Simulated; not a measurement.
**What other settings do to the phonons of (ZnSe)2(BeTe)2 [001] superlattice, started as zinc blende**

Wanted: the effect of changed and faulty phonon settings on (ZnSe)2(BeTe)2 [001] superlattice, started as zinc blende.

Program: an electronic-structure code. Level of theory: DFT PBEsol, scalar-relativistic, plane waves, PAW. Results are calculated unless marked as measured.

The structure was built from a prototype and need not be the compound's stable phase.

In doubt: the program warns that the response may not be converged on this k-mesh, which bears on the force constants and all frequencies.

## Step 1: The structure

It takes space group Pmm2 (No. 25, orthorhombic). Conventional cell: a = 3.960 Å, b = 3.974 Å, c = 11.266 Å, α = 90.00°, β = 90.00°, γ = 90.00°. Nearest to Be lie 2 Se at 2.30 Å and 2 Te at 2.43 Å. Be has 4 Te at 2.42 to 2.43 Å nearest. Nearest to Se lie 4 Zn at 2.44 Å. Se has 2 Be at 2.30 Å and 2 Zn at 2.45 Å nearest. Nearest to Te lie 4 Be at 2.43 Å. Nearest to Te lie 2 Be at 2.42 Å and 2 Zn at 2.58 Å. Farther neighbours and most contacts between anions are not listed.

As a file:

```cif
data_structure
_symmetry_space_group_name_H-M 'Pmm2'
_symmetry_Int_Tables_number 25
_cell_length_a 3.9601
_cell_length_b 3.9736
_cell_length_c 11.2661
_cell_angle_alpha 90.000
_cell_angle_beta 90.000
_cell_angle_gamma 90.000
_cell_volume 177.28
loop_
_atom_site_label
_atom_site_type_symbol
_atom_site_symmetry_multiplicity
_atom_site_Wyckoff_symbol
_atom_site_fract_x
_atom_site_fract_y
_atom_site_fract_z
_atom_site_occupancy
Be1 Be 1 a 0.00000 0.00000 0.50926 1
Be2 Be 1 d 0.50000 0.50000 0.26017 1
Se1 Se 1 b 0.00000 0.50000 0.86541 1
Se2 Se 1 c 0.50000 0.00000 0.61256 1
Te1 Te 1 b 0.00000 0.50000 0.38480 1
Te2 Te 1 c 0.50000 0.00000 0.13781 1
Zn1 Zn 1 a 0.00000 0.00000 0.99075 1
Zn2 Zn 1 d 0.50000 0.50000 0.73924 1
```

## Step 2: Zone-centre response

The cell comes from relaxations at this level that are not shown. The zone centre is the only wavevector solved here; it holds the modes that light can see, as far as symmetry allows. The response to a homogeneous field gives the Born charges and the dielectric tensor, and its change with displacement the Raman tensors.

File input.yaml:

```yaml
crystal:
  lattice:
    - [2.8097437608, 2.8097437608, 0.0]
    - [-2.80024813, 2.80024813, 0.0]
    - [0.0, 0.0, 11.2661288113]
  atoms:
    - { symbol: Be, position: [0.0, 0.0, 0.4907395442] }
    - { symbol: Be, position: [0.5, 0.5, 0.7398327237] }
    - { symbol: Se, position: [0.5, 0.0, 0.1345893065] }
    - { symbol: Se, position: [0.0, 0.5, 0.3874355527] }
    - { symbol: Te, position: [0.5, 0.0, 0.6152025727] }
    - { symbol: Te, position: [0.0, 0.5, 0.8621944208] }
    - { symbol: Zn, position: [0.0, 0.0, 0.0092504121] }
    - { symbol: Zn, position: [0.5, 0.5, 0.2607554672] }
kpoints:
  mp_grid: { grid: [8, 8, 2] }
hamiltonian:
  xc: pbesol
scf:
  occupations: { method: fixed }
output:
  eigenvalues: true
phonons:
  method: dfpt
  dielectric: true
  rigid_motions: translations
  raman: true
```

Command:

```
dft run input.yaml --threads 4 --pin off --max-ram 14336MiB --backend cpu --events-out ev --progress --plain --runs-dir out
```

Numbers of over 12 decimals in the logs are rounded to 6 here.

Output:

```text
Engine: dft, x86_64-unknown-linux-gnu
Pseudopotentials: kind: paw
Pseudopotential: Be, paw, valence charge 2, recommended cutoff 420 eV (normal), Be.paw
Pseudopotential: Se, paw, valence charge 16, recommended cutoff 420 eV (normal), Se.paw
Pseudopotential: Te, paw, valence charge 16, recommended cutoff 420 eV (normal), Te.paw
Pseudopotential: Zn, paw, valence charge 12, recommended cutoff 420 eV (normal), Zn.paw
Functional definition: PBEsol
  exchange = pbesol_x
  correlation = pbesol_c
Crystal: 8 atoms, lattice volume = 177.283 Å³
Basis set: ecut = 420 eV, 3453 PW (Γ), exchange–correlation on 54×54×160 points (8 copies of the dense FFT grid, shifted against one another)
Bands: 56, of which v1, the nominal top of the filled ones, is band 46 counted from 1 (45 counted from 0)
Symmetry: 4 space group operations
k-points: 68 of 128 (irreducible under 1 space group operation, time reversal used)
Non-local potential: Be, projectors of the file, l = 0: 2, l = 1: 2, l = 2: 1
Non-local potential: Se, projectors of the file, l = 0: 2, l = 1: 2, l = 2: 3, l = 3: 1
Non-local potential: Te, projectors of the file, l = 0: 2, l = 1: 2, l = 2: 2, l = 3: 2
Non-local potential: Zn, projectors of the file, l = 0: 2, l = 1: 2, l = 2: 3, l = 3: 1
PAW form: soft (Blöchl's): semilocal exchange-correlation on the pseudo side does not see the compensation charge
PAW frozen core: Be, regenerated for the run's functional, and the local potential with it (the file was generated under x = pbe(κ = 0.804, μ = 0.219515), c = pbe(β = 0.066725))
PAW frozen core: Se, regenerated for the run's functional, and the local potential with it (the file was generated under x = pbe(κ = 0.804, μ = 0.219515), c = pbe(β = 0.066725))
PAW frozen core: Te, regenerated for the run's functional, and the local potential with it (the file was generated under x = pbe(κ = 0.804, μ = 0.219515), c = pbe(β = 0.066725))
PAW frozen core: Zn, regenerated for the run's functional, and the local potential with it (the file was generated under x = pbe(κ = 0.804, μ = 0.219515), c = pbe(β = 0.066725))
PAW one-centre angular grid: Be, 110 points (default); XC on 64 Gauss nodes
PAW one-centre angular grid: Se, 590 points (default); XC on 64 Gauss nodes
PAW one-centre angular grid: Te, 590 points (default); XC on 64 Gauss nodes
PAW one-centre angular grid: Zn, 590 points (default); XC on 64 Gauss nodes
Initial density: superposition of atomic densities (neutral atoms: chi_scale 0, normalization atom), corrected by the library's trained network
Initial wavefunctions: pseudopotential atomic-orbital guess
Functional: x = pbesol(κ = 0.804, μ = 0.123457), c = pbesol(β = 0.046)
SCF iter   1: F=—  HF=-31398.030346 eV  |F-HF|=—  |Δ(HF+E_count)|=         —  Δρ=3.16e-3  dr2=2.11e-2  ethr=1.77e-3  ⟨swp⟩=5.4  Hψ=13625  notcnv=0  defer=502
preconditioner: auto → Resta (q_TF=auto, 2.446 Å⁻¹)  ε∞=4.8  [insulator: Δε(μ)=1.779 eV  Ē_g=10.266 eV  n_scr=48 (ndim 8)  ℏωp=20.1 eV  f_vac=0.044  ε∞_Penn≈4.8]
SCF iter   2: F=—  HF=-31398.024117 eV  |F-HF|=—  |Δ(HF+E_count)|=   6.23e-3  Δρ=1.15e-3  dr2=3.86e-3  ethr=2.29e-5  ⟨swp⟩=2.6  Hψ=6158  notcnv=0  defer=543
SCF iter   3: F=—  HF=-31398.023423 eV  |F-HF|=—  |Δ(HF+E_count)|=   6.94e-4  Δρ=8.52e-4  dr2=1.27e-3  ethr=4.19e-6  ⟨swp⟩=2.0  Hψ=5217  notcnv=0  defer=544
SCF iter   4: F=—  HF=-31398.023183 eV  |F-HF|=—  |Δ(HF+E_count)|=   2.40e-4  Δρ=2.79e-4  dr2=1.86e-4  ethr=1.38e-6  ⟨swp⟩=2.0  Hψ=5148  notcnv=0  defer=544
SCF iter   5: F=—  HF=-31398.023216 eV  |F-HF|=—  |Δ(HF+E_count)|=   3.26e-5  Δρ=1.03e-4  dr2=3.10e-5  ethr=2.03e-7  ⟨swp⟩=2.0  Hψ=5078  notcnv=0  defer=460
SCF iter   6: F=—  HF=-31398.023235 eV  |F-HF|=—  |Δ(HF+E_count)|=   1.89e-5  Δρ=4.10e-5  dr2=2.80e-6  ethr=3.37e-8  ⟨swp⟩=2.0  Hψ=5218  notcnv=0  defer=378
SCF iter   7: F=—  HF=-31398.023240 eV  |F-HF|=—  |Δ(HF+E_count)|=   5.21e-6  Δρ=2.65e-5  dr2=8.27e-7  ethr=3.05e-9  ⟨swp⟩=2.0  Hψ=6667  notcnv=0  defer=330
SCF iter   8: F=—  HF=-31398.023240 eV  |F-HF|=—  |Δ(HF+E_count)|=   2.45e-7  Δρ=9.10e-6  dr2=1.16e-7  ethr=8.99e-10  ⟨swp⟩=2.0  Hψ=6650  notcnv=0  defer=330
SCF iter   9: F=—  HF=-31398.023240 eV  |F-HF|=—  |Δ(HF+E_count)|=   9.64e-8  Δρ=2.82e-6  dr2=1.68e-8  ethr=1.26e-10  ⟨swp⟩=2.0  Hψ=6648  notcnv=0  defer=330
SCF iter  10: F=—  HF=-31398.023240 eV  |F-HF|=—  |Δ(HF+E_count)|=   1.53e-8  Δρ=7.99e-7  dr2=1.89e-9  ethr=1.83e-11  ⟨swp⟩=2.0  Hψ=6650  notcnv=0  defer=330
[...]
SCF iter  12: F=-31398.023240 eV  HF=-31398.023240 eV  |F-HF|=3.64e-11  |Δ(HF+E_count)|=  1.71e-10  Δρ=1.76e-7  dr2=9.02e-11  ethr=1.00e-12  ⟨swp⟩=15.6  Hψ=28013  notcnv=0
SCF 1 converged in 12 iterations: F = -31398.023240 eV  dr2 = 9.02e-11
  greatest PAW one-centre occupation: 1.000 electrons in one spin orbital (limit 2), on the Se atom at site 2 (counted from 0), in its partial waves of l = 2
DFPT response loops at Γ: preconditioner auto → Resta (q_TF=auto, 2.446 Å⁻¹)  ε∞=5.9 (no band partly filled); β = 1.00, the filter's whole step (`scf.mixing.beta` (0.50) is not read by the response loops at its default; to damp them type it under 1.00, their step now; it binds the ground state too); Broyden in place of MSR1
── the response to a field inside a basis, on 14×14×6 k-points: an SCF that follows is theirs, and a resumed run solves both again ──
Bands: 47, of which v1, the nominal top of the filled ones, is band 46 counted from 1 (45 counted from 0)
k-points: 147
Initial density: handed on by an earlier stage of this run
Initial wavefunctions: pseudopotential atomic-orbital guess (no wavefunctions were taken with the density)
Eigensolver: Dense (147 Hₖ)
SCF iter   1: F=—  HF=-31397.783391 eV  |F-HF|=—  |Δ(HF+E_count)|=         —  Δρ=4.89e-4  dr2=1.68e-4  ethr=1.00e-1
preconditioner: auto → Resta (q_TF=auto, 2.446 Å⁻¹)  ε∞=6.5  [insulator: Δε(μ)=1.887 eV  Ē_g=8.563 eV  n_scr=48 (ndim 8)  ℏωp=20.1 eV  f_vac=0.037  ε∞_Penn≈6.5]
SCF iter   2: F=—  HF=-31397.783433 eV  |F-HF|=—  |Δ(HF+E_count)|=   4.20e-5  Δρ=2.26e-4  dr2=4.29e-5  ethr=1.83e-7
SCF iter   3: F=—  HF=-31397.783458 eV  |F-HF|=—  |Δ(HF+E_count)|=   2.55e-5  Δρ=1.32e-4  dr2=1.73e-5  ethr=4.66e-8
SCF iter   4: F=—  HF=-31397.783461 eV  |F-HF|=—  |Δ(HF+E_count)|=   3.04e-6  Δρ=2.64e-5  dr2=1.81e-6  ethr=1.88e-8
SCF iter   5: F=—  HF=-31397.783462 eV  |F-HF|=—  |Δ(HF+E_count)|=   6.98e-7  Δρ=1.06e-5  dr2=3.31e-7  ethr=1.97e-9
SCF iter   6: F=—  HF=-31397.783462 eV  |F-HF|=—  |Δ(HF+E_count)|=   1.94e-7  Δρ=8.39e-6  dr2=9.35e-8  ethr=3.60e-10
SCF iter   7: F=—  HF=-31397.783462 eV  |F-HF|=—  |Δ(HF+E_count)|=   1.53e-8  Δρ=2.76e-6  dr2=8.02e-9  ethr=1.02e-10
[...]
k-point 2: bands = [... 42 lower, 5.7696, 6.5670, 6.9302, 7.2133, 9.7011, 9.8256, 10.5983, 10.6841, ... 6 higher]
  k-point 67: bands = [... 42 lower, 4.4997, 4.5049, 4.5173, 4.6945, 10.2993, 10.4343, 10.4346, 10.6686, ... 6 higher]
--- Phonons (Γ-DFPT): 16 representative perturbations + reference, on 68 of 128 k-points (Σ response iterations 63) ---
  k mesh reduced under 1 symmetry operation, with k and −k counted as one. Each operation leaves every solved perturbation unchanged. A smaller set is not considered because the run solves the response to a homogeneous field
  ASR residual: 9.531e-5 → 0.000e0 eV/Å²; symmetrization residual: 1.587e-5 eV/Å²
  ASR residual per site (eV/Å²): 9.53e-5 7.04e-5 8.23e-5 2.18e-5 3.88e-5 1.43e-5 2.35e-5 2.72e-5
  Γ frequencies (cm⁻¹): 0.00 0.00 0.00 57.89 60.39 66.61 66.63 86.38 99.99 113.64 115.32 176.19 188.31 208.15 210.58 211.01 219.10 224.29 381.73 439.59 441.75 461.48 484.83 522.65
  ε∞ (high-frequency dielectric tensor):
        7.510052    -0.061463     0.000000
       -0.061463     7.510052     0.000000
        0.000000     0.000000     7.562860
  ε⁰ (static dielectric tensor: ions relaxed, cell fixed):
        9.727854    -0.239009    -0.000000
       -0.239009     9.727854     0.000000
       -0.000000     0.000000     9.524669
  ε⁰ − ε∞ (ionic part):
        2.217802    -0.177546    -0.000000
       -0.177546     2.217802     0.000000
       -0.000000     0.000000     1.961808
  softest optical mode at Γ: 57.89 cm⁻¹; the repairs (sum rule, projections) moved no ω² at Γ by more than (3.79 cm⁻¹)²
  Born effective charges Z* (e; rows j = field, columns β = displacement):
    site 0:
         1.66424   -0.17514    0.00000
        -0.17514    1.66424    0.00000
         0.00000    0.00000    1.41182
    site 1:
         1.31562    0.08118   -0.00000
         0.08118    1.31562    0.00000
        -0.00000    0.00000    1.24494
    site 2:
        -2.01079    0.00417   -0.00000
         0.00417   -2.01079    0.00000
        -0.00000    0.00000   -2.06124
    site 3:
        -2.02295    0.11498   -0.00000
         0.11498   -2.02295    0.00000
        -0.00000    0.00000   -1.80849
    site 4:
        -1.37215   -0.03697   -0.00000
        -0.03697   -1.37215   -0.00000
        -0.00000    0.00000   -1.37946
    site 5:
        -1.43822   -0.02199   -0.00000
        -0.02199   -1.43822    0.00000
        -0.00000    0.00000   -1.57645
    site 6:
         1.86630    0.06381    0.00000
         0.06381    1.86630    0.00000
        -0.00000   -0.00000    2.00142
    site 7:
         1.99794   -0.03004    0.00000
        -0.03004    1.99794    0.00000
         0.00000    0.00000    2.16747
  Z* charge neutrality: 2.131e-2 e pre-enforcement
  solved inside a basis spanned on kpoints, on 14×14×6 k-points transformed towards the longest dipole: ε∞ is read to err by 5.8e-2, Z* by 3.1e-2 e (field_mesh: kpoints solves on kpoints); Z* is corrected for what the basis lacks
  Raman tensors (in the event stream and the table raman_tensors.tsv): an entry may err by 6.7e-1 Å², one of the second-order susceptibility by 1.6e0 pm/V (basis, points and sum rule); their sum over the sites missed zero by 5.664e-3 Å² ahead of its enforcement
  optical modes at Γ without the LO–TO term, one row a degenerate level:
      ω (cm⁻¹)  modes    IR ((D/Å)²/amu)  static Raman (Å⁴/amu)  depolarisation
         57.89      1             0.0237                 5.7597           0.750
         60.39      1             0.0054                 0.0076           0.750
         66.61      1             0.0542                10.9251           0.750
         66.63      1             0.0465                 5.8990           0.750
         86.38      1             0.0060                 0.1500           0.750
         99.99      1             0.0380                 6.3765           0.750
        113.64      1             0.0788                22.6508           0.031
        115.32      1             0.0258                14.7854           0.006
        176.19      1             0.0748                 0.4021           0.749
        188.31      1             0.8587                 5.2689           0.750
        208.15      1             3.9174                 1.5794           0.750
        210.58      1             2.8559                 1.3266           0.750
        211.01      1             0.3521                 7.1143           0.750
        219.10      1             0.0221                89.4469           0.019
        224.29      1             5.6750                19.4993           0.271
        381.73      1             8.4059                28.1694           0.750
        439.59      1             0.8181                84.7158           0.750
        441.75      1             6.1375               373.9011           0.750
        461.48      1            11.1833               278.4606           0.750
        484.83      1             9.2026               295.6074           0.366
        522.65      1             0.0524               267.8493           0.081
  optical modes at Γ + LO–TO along q̂ = [1.0000, 0.0000, 0.0000]:
      ω (cm⁻¹)  modes    IR ((D/Å)²/amu)  static Raman (Å⁴/amu)  depolarisation
         58.01      1             0.0181                 5.4339           0.750
         60.42      1             0.0040                 0.0259           0.750
         66.62      1             0.0503                 8.3228           0.750
         67.10      1             0.0312                 7.8659           0.750
         86.41      1             0.0049                 0.1658           0.750
        100.11      1             0.0296                 6.3457           0.750
        113.64      1             0.0788                22.6508           0.031
        115.32      1             0.0258                14.7854           0.006
        176.19      1             0.0748                 0.4021           0.749
        189.29      1             0.6121                 5.8459           0.750
        209.39      1             3.0411                 2.9025           0.750
        210.96      1             0.4794                 6.9721           0.750
        219.10      1             0.0221                89.4469           0.019
        221.35      1             2.8424                 1.7623           0.750
        224.29      1             5.6750                19.4993           0.271
        388.93      1             7.1836                18.5066           0.750
        439.77      1             0.9371                94.7585           0.750
        445.87      1             7.0545               363.1622           0.750
        475.15      1            12.4145               482.0507           0.750
[...]
optical modes at Γ + LO–TO along q̂ = [0.0000, 1.0000, 0.0000]:
      ω (cm⁻¹)  modes    IR ((D/Å)²/amu)  static Raman (Å⁴/amu)  depolarisation
[...]
optical modes at Γ + LO–TO along q̂ = [0.0000, 0.0000, 1.0000]:
      ω (cm⁻¹)  modes    IR ((D/Å)²/amu)  static Raman (Å⁴/amu)  depolarisation
[...]
188.31      1             0.8587                 5.2689           0.750
        208.15      1             3.9174                 1.5794           0.750
        210.58      1             2.8559                 1.3266           0.750
        211.01      1             0.3521                 7.1143           0.750
        219.12      1             0.0009                92.6303           0.020
        242.33      1             4.8976                31.0239           0.548
        381.73      1             8.4059                28.1694           0.750
        439.59      1             0.8181                84.7158           0.750
        441.75      1             6.1375               373.9011           0.750
        461.48      1            11.1833               278.4606           0.750
        500.36      1             9.9833               460.9563           0.396
        522.79      1             0.1578               262.0474           0.112
[key lines of the parts left out:]
SCF converged after 12 iterations
Free energy (F): -31398.023240 eV
Fermi energy:    7.531803 eV
```

Wall time 35 min (4 threads of AMD EPYC 7R13 (Zen 3), shared host); peak memory 4.9 GiB.

The column dr2 measures how far the density is from self-consistency, as an energy; F and HF (Harris–Foulkes) agree once it is small.

Numbers from this step:

| Quantity | Value |
| --- | --- |
| gap on the k-mesh | 1.747 eV |
| volume per atom | 22.16 Å³ |
| sum-rule residual before enforcement | 9.53e-5 eV/Å² |
| miss of the charge sum rule | 0.02131 e |
| estimated error of the dielectric tensor | 0.05811 |
| estimated error of the Born charges | 0.03052 e |
| point group | mm2 |
| highest optical mode at the zone centre (no LO-TO term) | 522.6 cm⁻¹ |
| lowest optical zone-centre mode | 57.89 cm⁻¹ |
| mean high-frequency dielectric constant | 7.528 |
| largest Born charge (third of the trace) | 2.054 e |
| mean static dielectric constant | 9.660 |
| top of the zone-centre spectrum with the field | 522.8 cm⁻¹ |

Without the LO-TO term. Patterns of degenerate modes are one choice out of their space. Modes at Γ, with each element's share of the kinetic energy:

| mode | frequency (cm⁻¹) | symmetry | Be % | Se % | Te % | Zn % |
| --- | --- | --- | --- | --- | --- | --- |
| 1 | 0.0 | acoustic | 3 | 28 | 45 | 23 |
| 2 | 0.0 | acoustic | 3 | 28 | 45 | 23 |
| 3 | 0.0 | acoustic | 3 | 28 | 45 | 23 |
| 4 | 57.9 | B1 | 0 | 21 | 34 | 45 |
| 5 | 60.4 | B2 | 1 | 36 | 18 | 45 |
| 6 | 66.6 | not assigned | 3 | 22 | 46 | 29 |
| 7 | 66.6 | not assigned | 4 | 23 | 50 | 22 |
| 8 | 86.4 | B2 | 4 | 5 | 78 | 13 |
| 9 | 100.0 | B1 | 8 | 65 | 24 | 3 |
| 10 | 113.6 | A1 | 1 | 27 | 47 | 24 |
| 11 | 115.3 | A1 | 2 | 24 | 56 | 19 |
| 12 | 176.2 | A1 | 0 | 56 | 37 | 6 |
| 13 | 188.3 | B1 | 0 | 0 | 40 | 59 |
| 14 | 208.2 | B2 | 0 | 52 | 1 | 47 |
| 15 | 210.6 | B1 | 0 | 52 | 0 | 48 |
| 16 | 211.0 | B2 | 0 | 58 | 0 | 42 |
| 17 | 219.1 | A1 | 0 | 19 | 7 | 73 |
| 18 | 224.3 | A1 | 0 | 44 | 2 | 54 |
| 19 | 381.7 | B1 | 91 | 9 | 0 | 0 |
| 20 | 439.6 | B2 | 94 | 0 | 5 | 0 |
| 21 | 441.8 | B1 | 94 | 0 | 6 | 0 |
| 22 | 461.5 | B2 | 94 | 0 | 6 | 0 |
| 23 | 484.8 | A1 | 95 | 1 | 4 | 0 |
| 24 | 522.6 | A1 | 98 | 1 | 1 | 0 |

Displacements in mode 4 (57.9 cm⁻¹), the largest set to 1:
```
Be1  0.34 -0.34  0.00
Be2  0.00  0.00  0.00
Se3  0.77 -0.77  0.00
Se4  0.44 -0.44  0.00
Te5  0.10 -0.10  0.00
Te6 -0.87  0.87  0.00
Zn7 -1.00  1.00  0.00
Zn8  1.00 -1.00  0.00
```

Displacements in mode 14 (208.2 cm⁻¹), the largest set to 1:
```
Be1  0.19  0.19  0.00
Be2  0.01  0.01  0.00
Se3  0.60  0.60  0.00
Se4  0.95  0.95  0.00
Te5 -0.12 -0.12  0.00
Te6 -0.02 -0.02  0.00
Zn7 -0.64 -0.64  0.00
Zn8 -1.00 -1.00  0.00
```

Before it was imposed, the acoustic sum rule was missed by 9.5e-5 eV/Å² and the charge sum rule by 0.021 e. Small misses are needed for a sound result but don't prove that mesh and cutoff are converged. The lowest optical mode is real, 57.9 cm⁻¹.

The log warns of the k mesh: “the force constants stand on the 8×8×2 k-mesh, whose period is 9.74 times the interband length at k = (0.0000, 0.0000, 0.0000), direct gap 1.747 eV, under 14: take them and everything formed from them as unconverged”.

[end of part 1 of 2]

[Logs are printed without paths, hosts, clocks, repeated set-up lines and the standing remarks that a program may print on its own settings, such as how far it seeks lower states.]

[Hosts, paths, dates, database ids (printed as entryN), source tags and the programs' standing remarks are cut or masked in the printed files.]
